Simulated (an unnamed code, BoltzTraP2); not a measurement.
## CsCuBr2 (invented, CuAu-ordered zincblende type): band edges, effective masses and transport

How do electrons and holes move in CsCuBr2 (invented, CuAu-ordered zincblende type)? Find the band edges, their curvature and the transport coefficients against doping.

Method: DFT PBE, scalar-relativistic, plane waves, PAW, in the unnamed code.

### Step 1. Set-up

Symmetry: P-4m2, No. 115, tetragonal system. Conventional cell: a = 5.013 Å, b = 5.013 Å, c = 7.090 Å, α = 90.00°, β = 90.00°, γ = 90.00°. Nearest to Cs lie 4 Br at 3.07 Å. Nearest to Cu lie 4 Br at 3.07 Å. Nearest to Br lie 2 Cu at 3.07 Å and 2 Cs at 3.07 Å. Farther neighbours and most contacts between anions are not listed.

Coordinates:

```cif
data_structure
_symmetry_space_group_name_H-M 'P-4m2'
_symmetry_Int_Tables_number 115
_cell_length_a 5.0133
_cell_length_b 5.0133
_cell_length_c 7.0899
_cell_angle_alpha 90.000
_cell_angle_beta 90.000
_cell_angle_gamma 90.000
_cell_volume 178.19
loop_
_atom_site_label
_atom_site_type_symbol
_atom_site_symmetry_multiplicity
_atom_site_Wyckoff_symbol
_atom_site_fract_x
_atom_site_fract_y
_atom_site_fract_z
_atom_site_occupancy
Cs1 Cs 1 a 0.00000 0.00000 0.00000 1
Cu1 Cu 1 c 0.50000 0.50000 0.50000 1
Br1 Br 2 g 0.00000 0.50000 0.25000 1
```

### Step 2. A first look on a coarse mesh

A cheap first run: it tells metal from semiconductor and sets the mesh and the occupations of what follows.

Input file input.yaml:

```yaml
crystal:
  lattice:
    - [5.01329, 0.0, 0.0]
    - [0.0, 5.01329, 0.0]
    - [0.0, 0.0, 7.08986]
  atoms:
    - { symbol: Cs, position: [0.0, 0.0, 0.0] }
    - { symbol: Cu, position: [0.5, 0.5, 0.5] }
    - { symbol: Br, position: [0.0, 0.5, 0.25] }
    - { symbol: Br, position: [0.5, 0.0, 0.75] }
kpoints:
  mp_grid: { grid: [4, 4, 4] }
hamiltonian:
  xc: pbe
scf:
  occupations: { method: gaussian, width: 0.1 }
output:
  forces: true
  stress: true
  eigenvalues: true
```

On the command line:

```
dft run input.yaml --threads 2 --pin off --max-ram 5120MiB --backend cpu --events-out ev --progress --plain --runs-dir out
```

Numbers of over 12 decimals in the logs are rounded to 6 here.

Output:

```text
Engine: dft, aarch64-unknown-linux-gnu
Pseudopotentials: kind: paw
Pseudopotential: Cs, paw, valence charge 9, recommended cutoff 420 eV (normal), Cs.paw
Pseudopotential: Cu, paw, valence charge 19, recommended cutoff 420 eV (normal), Cu.paw
Pseudopotential: Br, paw, valence charge 7, recommended cutoff 420 eV (normal), Br.paw
Functional definition: PBE
  parameter kappa = 0.804
  parameter beta = 0.066725
  exchange = pbe_x(kappa = kappa, mu = beta*pi^2/3)
  correlation = pbe_c(beta = beta)
Crystal: 4 atoms, lattice volume = 178.190 Å³
Basis set: ecut = 420 eV, 3531 PW (Γ), exchange–correlation on 72×72×96 points (8 copies of the dense FFT grid, shifted against one another)
Bands: 26, of which v1, the nominal top of the filled ones, is band 21 counted from 1 (20 counted from 0)
Symmetry: 8 space group operations
Space group: P-4m2 (ITA 115), of the structure as read, at distance tolerance 5.6e-5 Å
k-points: 18 of 64 (time reversal used)
Non-local potential: Cs, projectors of the file, l = 0: 3, l = 1: 2, l = 2: 2, l = 3: 2
Non-local potential: Cu, projectors of the file, l = 0: 3, l = 1: 2, l = 2: 3, l = 3: 1
Non-local potential: Br, projectors of the file, l = 0: 2, l = 1: 2, l = 2: 2
PAW form: soft (Blöchl's): semilocal exchange-correlation on the pseudo side does not see the compensation charge
PAW one-centre angular grid: Cs, 194 points (default); XC on 64 Gauss nodes
PAW one-centre angular grid: Cu, 590 points (default); XC on 64 Gauss nodes
PAW one-centre angular grid: Br, 110 points (default); XC on 64 Gauss nodes
Initial density: superposition of atomic densities (neutral atoms: chi_scale 0, normalization atom), corrected by the library's trained network
Initial wavefunctions: pseudopotential atomic-orbital guess
Functional: x = pbe(κ = 0.804, μ = 0.219515), c = pbe(β = 0.066725)
SCF iter   1: F=—  HF=-17864.050752 eV  |F-HF|=—  |Δ(HF+E_count)|=         —  Δρ=1.25e-3  dr2=2.38e-3  ethr=1.77e-3  ⟨swp⟩=7.2  Hψ=2350  notcnv=0
preconditioner: auto → Resta (q_TF=auto, 2.144 Å⁻¹)  ε∞=4.4  [insulator: Δε(μ)=1.081 eV  Ē_g=8.505 eV  σ=0.100 eV  W_gap=1.00  n_scr=28 (ndim 8)  ℏωp=15.7 eV  f_vac=0.261  D(μ)=0.00/eV (n_scr^D=0)  ε∞_Penn≈4.4]
SCF iter   2: F=—  HF=-17864.050507 eV  |F-HF|=—  |Δ(HF+E_count)|=   2.45e-4  Δρ=5.39e-4  dr2=5.85e-4  ethr=5.66e-6  ⟨swp⟩=4.0  Hψ=1100  notcnv=0
SCF iter   3: F=—  HF=-17864.050509 eV  |F-HF|=—  |Δ(HF+E_count)|=   2.09e-6  Δρ=5.34e-4  dr2=4.13e-4  ethr=1.39e-6  ⟨swp⟩=2.0  Hψ=828  notcnv=0
automatic band count: iteration 3 solves 25 bands in place of 26: the levels show a gap, and the empty bands left out lie too high to hold charge; the band table lists the bands solved (type scf.n_extra_bands for more)
SCF iter   4: F=—  HF=-17864.050618 eV  |F-HF|=—  |Δ(HF+E_count)|=   1.09e-4  Δρ=9.96e-5  dr2=3.64e-5  ethr=9.83e-7  ⟨swp⟩=2.0  Hψ=647  notcnv=0
SCF iter   5: F=—  HF=-17864.050627 eV  |F-HF|=—  |Δ(HF+E_count)|=   8.53e-6  Δρ=5.54e-5  dr2=1.11e-5  ethr=8.66e-8  ⟨swp⟩=2.7  Hψ=747  notcnv=0
SCF iter   6: F=—  HF=-17864.050645 eV  |F-HF|=—  |Δ(HF+E_count)|=   1.88e-5  Δρ=1.12e-5  dr2=3.43e-7  ethr=2.64e-8  ⟨swp⟩=2.2  Hψ=645  notcnv=0
SCF iter   7: F=—  HF=-17864.050646 eV  |F-HF|=—  |Δ(HF+E_count)|=   4.08e-7  Δρ=7.69e-6  dr2=1.31e-7  ethr=2.38e-10  ⟨swp⟩=7.2  Hψ=2190  notcnv=0
SCF iter   8: F=-17864.050646 eV  HF=-17864.050646 eV  |F-HF|=3.28e-9  |Δ(HF+E_count)|=   1.22e-7  Δρ=1.21e-6  dr2=4.24e-9  ethr=2.38e-10  ⟨swp⟩=5.9  Hψ=1892  notcnv=0
SCF 1 converged in 8 iterations: F = -17864.050646 eV  dr2 = 4.24e-9
  greatest PAW one-centre occupation: 1.000 electrons in one spin orbital (limit 2), on the Cu atom at site 1 (counted from 0), in its partial waves of l = 1
SCF converged after 8 iterations
Free energy (F): -17864.050646 eV
Harris-Foulkes:  -17864.050646 eV  (|F-HF|=3.28e-9)
Internal energy: -17864.050646 eV  (E = F + TS)
E sigma→0 (E₀):  -17864.050646 eV
Fermi energy:    2.240725 eV
--- Per-component energies (eV) ---
  E_band       = -715.212836
  E_kinetic    = 712.385118
  E_local      = -7795.456362  (includes V_loc(G=0)·N_el)
  E_nonlocal   = 588.408003
  E_hartree    = 3382.377445
  E_xc         = -788.845686
  E_vxc        = -443.476460  (∫ρ·V_xc dr)
  E_paw        = -11247.771584  (= ΣΔE_a)
  E_vpaw       = -541.825648  (= ΣTr[D̂ρ^β])
  E_aug_tail   = 0.000283  (compensation charges beyond the density's cutoff)
  E_ewald      = -2715.147864
  E_smearing   = -0.000000  (= −TS)
  E_closure    = -0.000000  (closes the sum)
  Σ components = -17864.050646   (vs F -17864.050646, Δ=0.00e0)
--- Forces (eV/Å), atoms counted from 1 ---
  atom   1  Cs     0.00000000     0.00000000     0.00000000
  atom   2  Cu    -0.00000000     0.00000000     0.00000000
  atom   3  Br     0.00000000     0.00000000     2.11946658
  atom   4  Br    -0.00000000     0.00000000    -2.11946658
  max |Σ_I F_I| component: 4.44e-16 eV/Å
--- Stress (GPa, compression-positive) ---
        1.547075       0.000000       0.000000
        0.000000       1.547075       0.000000
        0.000000       0.000000       1.378546
  P = ⅓ Tr σ = 1.4909 GPa (14.909 kbar)
--- Band table (eV; the first three rows and the last of 18) ---
  k-point 0: bands = [... 17 lower, 1.4337, 1.5809, 1.6367, 1.6367, 2.7898, 5.9251, 7.1683, 7.5271]
  k-point 1: bands = [... 17 lower, 1.4338, 1.5839, 1.6603, 1.6603, 3.0174, 5.6668, 7.3130, 7.5543]
  k-point 2: bands = [... 17 lower, 1.4339, 1.5860, 1.6836, 1.6836, 3.2947, 5.3296, 7.4567, 7.6825]
  k-point 17: bands = [... 17 lower, 1.4636, 1.4636, 1.4966, 1.5552, 4.3258, 6.3075, 6.3075, 7.1871]
```

Run time: 3.8 s. Hardware: 2 threads of Arm Neoverse V2, shared host; peak memory 0.39 GiB; 7.4 s of CPU time.

A gap read on the k-mesh alone can miss the band edges.

This step gave:

```yaml
free_energy: -17864.0506 eV
pressure: 1.491 GPa
energy_per_atom: -4466.0127 eV
volume_per_atom: 44.55 Å³
vbm_k: 0, 0, -0.5
cbm_k: 0, 0, 0
gap_on_the_ground_state_mesh: 1.106 eV
direct_gap_on_the_ground_state_mesh: 1.153 eV
```

Force by atom:

```csv
atom,x (eV/Å),y (eV/Å),z (eV/Å),size
Cs1,0.00,0.00,0.00,0.00
Cu2,0.00,0.00,0.00,0.00
Br3,0.00,0.00,2.12,2.12
Br4,0.00,0.00,-2.12,2.12
```

The cell starts compressed (1.5 GPa), and the mesh shows a gap of 1.11 eV.

### Step 3. Rough relaxation

The start is far from rest, so a rough relaxation on the coarse mesh comes first.

input.yaml: that of step 2 with these lines changed.

```diff
@@ -20 +20,6 @@
   eigenvalues: true
+relax:
+  adjacent_minimum: "off"
+  f_tol: 0.05
+  max_steps: 80
+  cell: { stress_tol: 0.5 }
```

Output:

```text
[...]
Crystal: 4 atoms, lattice volume = 178.190 Å³
Basis set: ecut = 420 eV, 3531 PW (Γ), exchange–correlation on 72×72×96 points (8 copies of the dense FFT grid, shifted against one another)
Bands: 26, of which v1, the nominal top of the filled ones, is band 21 counted from 1 (20 counted from 0)
Symmetry: 8 space group operations
[...]
k-points: 18 of 64 (time reversal used)
[...]
SCF iter   1: F=—  HF=-17864.050752 eV  |F-HF|=—  |Δ(HF+E_count)|=         —  Δρ=1.25e-3  dr2=2.38e-3  ethr=1.77e-3  ⟨swp⟩=7.2  Hψ=2350  notcnv=0
[...]
SCF iter   8: F=-17864.050646 eV  HF=-17864.050646 eV  |F-HF|=3.25e-9  |Δ(HF+E_count)|=   1.21e-7  Δρ=1.22e-6  dr2=4.18e-9  ethr=2.38e-10  ⟨swp⟩=5.9  Hψ=1951  notcnv=0
SCF 1 converged in 8 iterations: F = -17864.050646 eV  dr2 = 4.18e-9
[...]
relax step   1: F+E_penalty+E_count = -17864.05064596 eV  Δ(F+E_penalty+E_count) = +0.000e0 eV  max|allowed force component| = 2.119e0 eV/Å  Δτ_max = 0.0000 Å  P = +1.491 GPa  Ω = 178.190 Å³  (8 SCF iters, dr2 threshold 1.00e-7 eV, accepted)
Crystal: 4 atoms, lattice volume = 180.921 Å³
Basis set: ecut = 420 eV, 3563 PW (Γ), exchange–correlation on 72×72×96 points (8 copies of the dense FFT grid, shifted against one another)
[...]
iter 1 solved again at ethr=5.80e-5 eV; its pass at ethr=3.10e-3 eV (dr2=2.44e-2 eV) is discarded
[...]
SCF iter   7: F=-17864.768106 eV  HF=-17864.768106 eV  |F-HF|=2.78e-8  |Δ(HF+E_count)|=   1.21e-6  Δρ=8.55e-6  dr2=1.40e-7  ethr=9.52e-10  ⟨swp⟩=9.5  Hψ=2337  notcnv=0
SCF 2 converged in 7 iterations: F = -17864.768106 eV  dr2 = 1.40e-7
relax step   2: F+E_penalty+E_count = -17864.76810561 eV  Δ(F+E_penalty+E_count) = -7.175e-1 eV  max|allowed force component| = 1.510e0 eV/Å  Δτ_max = 0.1950 Å  P = -0.126 GPa  Ω = 180.921 Å³  energy of the carried Pulay correction = -2.614e-4 eV  (7 SCF iters, dr2 threshold 4.00e-7 eV, accepted)
Crystal: 4 atoms, lattice volume = 177.728 Å³
Basis set: ecut = 420 eV, 3515 PW (Γ), exchange–correlation on 72×72×96 points (8 copies of the dense FFT grid, shifted against one another)
[...]
SCF iter   7: F=-17865.288940 eV  HF=-17865.288940 eV  |F-HF|=2.22e-9  |Δ(HF+E_count)|=   7.19e-7  Δρ=7.07e-6  dr2=9.09e-8  ethr=9.52e-10  ⟨swp⟩=9.3  Hψ=2204  notcnv=0
SCF 3 converged in 7 iterations: F = -17865.288940 eV  dr2 = 9.09e-8
[...]
relax step   3: F+E_penalty+E_count = -17865.28893961 eV  Δ(F+E_penalty+E_count) = -5.208e-1 eV  max|allowed force component| = 1.051e0 eV/Å  Δτ_max = 0.1949 Å  P = -0.922 GPa  Ω = 177.728 Å³  energy of the carried Pulay correction = +4.464e-5 eV  (7 SCF iters, dr2 threshold 4.00e-7 eV, accepted)
[...]
relax step   4: F+E_penalty+E_count = -17865.67048757 eV  Δ(F+E_penalty+E_count) = -3.815e-1 eV  max|allowed force component| = 5.844e-1 eV/Å  Δτ_max = 0.1949 Å  P = -1.126 GPa  Ω = 170.997 Å³  energy of the carried Pulay correction = +7.080e-4 eV  (7 SCF iters, dr2 threshold 4.00e-7 eV, accepted)
[...]
relax step   5: F+E_penalty+E_count = -17865.86035715 eV  Δ(F+E_penalty+E_count) = -1.899e-1 eV  max|allowed force component| = 6.883e-3 eV/Å  Δτ_max = 0.1965 Å  P = -0.326 GPa  Ω = 159.808 Å³  energy of the carried Pulay correction = +1.869e-3 eV  (7 SCF iters, dr2 threshold 4.00e-7 eV, accepted)
Basis set: ecut = 420 eV, 3119 PW (Γ), exchange–correlation on 64×64×96 points (8 copies of the dense FFT grid, shifted against one another)
[...]
SCF iter   5: F=-17865.858191 eV  HF=-17865.858191 eV  |F-HF|=6.35e-9  |Δ(HF+E_count)|=   9.26e-8  Δρ=1.89e-6  dr2=3.81e-9  ethr=9.52e-12  ⟨swp⟩=5.5  Hψ=2492  notcnv=0
SCF 6 converged in 5 iterations: F = -17865.858191 eV  dr2 = 3.81e-9
relax step   6: F+E_penalty+E_count = -17865.85819112 eV  Δ(F+E_penalty+E_count) = +2.166e-3 eV  max|allowed force component| = 7.072e-3 eV/Å  Δτ_max = 0.0000 Å  P = -0.322 GPa  Ω = 159.808 Å³  stress off target by 3.40e-1 GPa  SCF on the basis re-selected at this cell (its energy is not comparable with the rows above)  (5 SCF iters)
basis re-selected at this cell: Δ(F+E_penalty+E_count) = +2.166e-3 eV, ΔP = +0.004 GPa vs the last step (what re-selecting the basis moved, of the pressure what is left beyond the Pulay correction that the steps carried, after the strain that the cell walked since its last selection, with what the two solves' SCF thresholds leave and, on support functions, any second-order correction that the steps lacked; it is no measure of the basis error at this ecutwfc). The dense FFT grid was sized anew with the basis: this SCF ran on 32×32×48 points, the steps before it on 36×36×48, so part of this shift can come from that change (see relax.cell in the input reference). [rest of the remark cut]
SCF converged after 5 iterations
Free energy (F): -17865.858191 eV
[...]
Internal energy: -17865.858191 eV  (E = F + TS)
E sigma→0 (E₀):  -17865.858191 eV
Fermi energy:    4.048963 eV
[...]
--- Forces (eV/Å), atoms counted from 1 ---
  atom   1  Cs    -0.00000000     0.00000000     0.00000000
  atom   2  Cu     0.00000000     0.00000000     0.00000000
  atom   3  Br     0.00000000     0.00000000    -0.00707159
  atom   4  Br     0.00000000     0.00000000     0.00707159
  max |Σ_I F_I| component: 3.15e-16 eV/Å
--- Stress (GPa, compression-positive) ---
       -0.339895       0.000000       0.000000
        0.000000      -0.339895       0.000000
        0.000000       0.000000      -0.287020
  P = ⅓ Tr σ = -0.3223 GPa (-3.223 kbar)
--- Band table (eV; the first three rows and the last of 18) ---
  k-point 0: bands = [... 17 lower, 2.7487, 3.2471, 3.2471, 3.3156, 4.5337, 6.5056, 7.1647, 7.8360, ... 1 higher]
  k-point 1: bands = [... 17 lower, 2.7424, 3.2591, 3.2591, 3.2715, 4.8688, 6.5441, 6.9995, 8.0997, ... 1 higher]
  k-point 2: bands = [... 17 lower, 2.7368, 3.2401, 3.2712, 3.2712, 5.3763, 6.0657, 7.6109, 7.6887, ... 1 higher]
  k-point 17: bands = [... 17 lower, 2.6042, 2.6042, 3.1083, 3.1965, 6.7929, 7.4876, 7.4876, 9.1045, ... 1 higher]
--- Relaxed structure (5 steps of the walk, 5 accepted, 1 SCFs on fresh bases) ---
  F+E_penalty+E_count = -17865.85819112 eV   max|allowed force component| = 7.072e-3 eV/Å   (the final SCF, on the basis selected at the relaxed cell)
  cell:  # Å, volume = 159.8084 Å³
    - [4.759315, 0, 0]
    - [0, 4.759315, 0.0]
    - [0, 0.0, 7.055224]
  atoms:
    - { symbol: Cs, position: [0, 0, 0] }
    - { symbol: Cu, position: [0.5, 0.5, 0.5] }
    - { symbol: Br, position: [0, 0.5, 0.360188] }
    - { symbol: Br, position: [0.5, 0, 0.639812] }
```

Wall time 24 s (2 threads); peak memory 0.42 GiB; 47 s of CPU time.

Relaxation path:

```csv
step,energy less that of the first step (eV),largest force component (eV/Å),pressure (GPa),volume (Å³)
1,0.0000,2.1195,1.49,178.19
2,-0.7175,1.5101,-0.13,180.92
3,-1.2383,1.0511,-0.92,177.73
4,-1.6198,0.5844,-1.13,171.00
5,-1.8097,0.0069,-0.33,159.81
6*,-1.8075,0.0071,-0.32,159.81
```

Relaxation steps marked * repeat the geometry before them on a plane-wave basis chosen anew for their cell, so energy and pressure can jump there.

Forces are held to the 8 operations that the run works with; a distortion that breaks them can't arise in this run.

```csv
"conventional cell, symmetrised",before,after,change
a (Å),5.013,4.759,-5.1 %
b (Å),5.013,4.759,-5.1 %
c (Å),7.090,7.055,-0.5 %
volume (Å³/atom),44.55,39.95,-10.3 %
```

The atoms that moved most (Å, as changes of fractional coordinates times the final cell):

```csv
atom,dx,dy,dz,length
Br4,0.000,0.000,-0.777,0.777
Br3,0.000,0.000,0.777,0.777
```

Numbers from this step:

- free energy: -17865.8582 eV
- pressure: -0.3223 GPa
- energy per atom: -4466.4645 eV
- volume per atom: 39.95 Å³
- VBM k: 0.25, 0.25, 0
- gap on the ground-state mesh: 0.9857 eV
- direct gap on the ground-state mesh: 1.218 eV

The relaxation ends with a largest force component of 0.0071 eV/Å and a pressure of -0.32 GPa.

[end of part 1 of 4]

[Launcher and loader lines and one remark on files are left out of these logs.]

[Logs are printed without paths, hosts, clocks, repeated set-up lines and the standing remarks that a program may print on its own settings, such as how far it seeks lower states.]

[Hosts, paths, dates, database ids (printed as entryN), source tags and the programs' standing remarks are cut or masked in the printed files.]
